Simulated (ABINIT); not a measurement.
## CsHgH3 (Pm-3m): zone-centre phonons

Symmetry: Pm-3m, No. 221, cubic system. Conventional cell: a = 4.168 Å, b = 4.168 Å, c = 4.168 Å, α = 90.00°, β = 90.00°, γ = 90.00°. Nearest to Cs lie 12 H at 2.95 Å. Nearest to Hg lie 6 H at 2.08 Å. H has 2 Hg at 2.08 Å and 8 H at 2.95 Å and 4 Cs at 2.95 Å nearest. Farther neighbours are not listed.

```xyz
5
Lattice="4.1676 0.0000 0.0000 0.0000 4.1676 0.0000 0.0000 0.0000 4.1676" Properties=species:S:1:pos:R:3 pbc="T T T"
Cs    0.0000    0.0000    0.0000
Hg    2.0838    2.0838    2.0838
H     2.0838    2.0838    0.0000
H     2.0838    0.0000    2.0838
H     0.0000    2.0838    2.0838
```

* method: DFT LDA, scalar-relativistic, plane waves, PseudoDojo norm-conserving pseudopotentials
* program: ABINIT 10.8.3
* settings of one run: cutoff 39 Ha, 6×6×6 k-mesh, ecutsm 3 Ha, nonlocal form spherical harmonics, Gaussian occupations, smearing width 0.01 Ha, q point (0, 0, 0), tolvrs 1.00e-10
* notes: The structure was built from a prototype and need not be the compound’s stable phase. Spin-orbit coupling is left out, which can matter for the heavy elements here. In a metal the frequencies hang on the k mesh and the smearing, most of all near Kohn anomalies.
* space group after relaxation: Pm-3m
* volume per atom: 14.5 Å³
* highest optical zone-centre mode (no LO-TO term): 904.2 cm⁻¹
* lowest optical zone-centre mode: 87.9 cm⁻¹
* imaginary optical modes at the zone centre (no q mesh in this session): none

At the LDA level the optical modes of CsHgH3 (Pm-3m) at the zone centre run from 88 to 904 cm⁻¹. These are harmonic frequencies at zero temperature: anharmonic shifts and linewidths and thermal expansion are left out.

Measured cost of this study's runs, whether or not they are used above (ABINIT, LDA, CsHgH3, 5 atoms), on shared hosts:

| run | k-mesh | cutoff | hardware | runs | wall time |
| --- | --- | --- | --- | --- | --- |
| single point | 4×4×4 | 39 Ha | 4 MPI ranks of Arm Neoverse N1 | 1 | 36 s |
| relax cell and atoms | 4×4×4 | 31.2 Ha | 4 MPI ranks of Arm Neoverse N1 | 2 | 29 s to 4.9 min each |
| relax cell and atoms | 6×6×6 | 39 Ha | 4 MPI ranks of Arm Neoverse N1 | 1 | 2.5 min |
| single point | 6×6×6 | 39 Ha | 4 MPI ranks of Arm Neoverse N1 | 1 | 58 s |
| zone-centre linear response | 6×6×6 | 39 Ha | 4 MPI ranks of Arm Neoverse N1 | 1 | 7.3 min |
| zone-centre analysis | 6×6×6 | 39 Ha | 1 thread of Arm Neoverse N1 | 1 | 0.56 s |

Each time is that of one step. Some steps read the files of earlier runs, which need not all be listed here.

[Host names and launcher messages were left out of these logs when they were recorded.]

[Logs are printed without paths, hosts, clocks, repeated set-up lines and the standing remarks that a program may print on its own settings, such as how far it seeks lower states.]

[Hosts, paths, dates, database ids (printed as entryN), source tags and the programs' standing remarks are cut or masked in the printed files.]
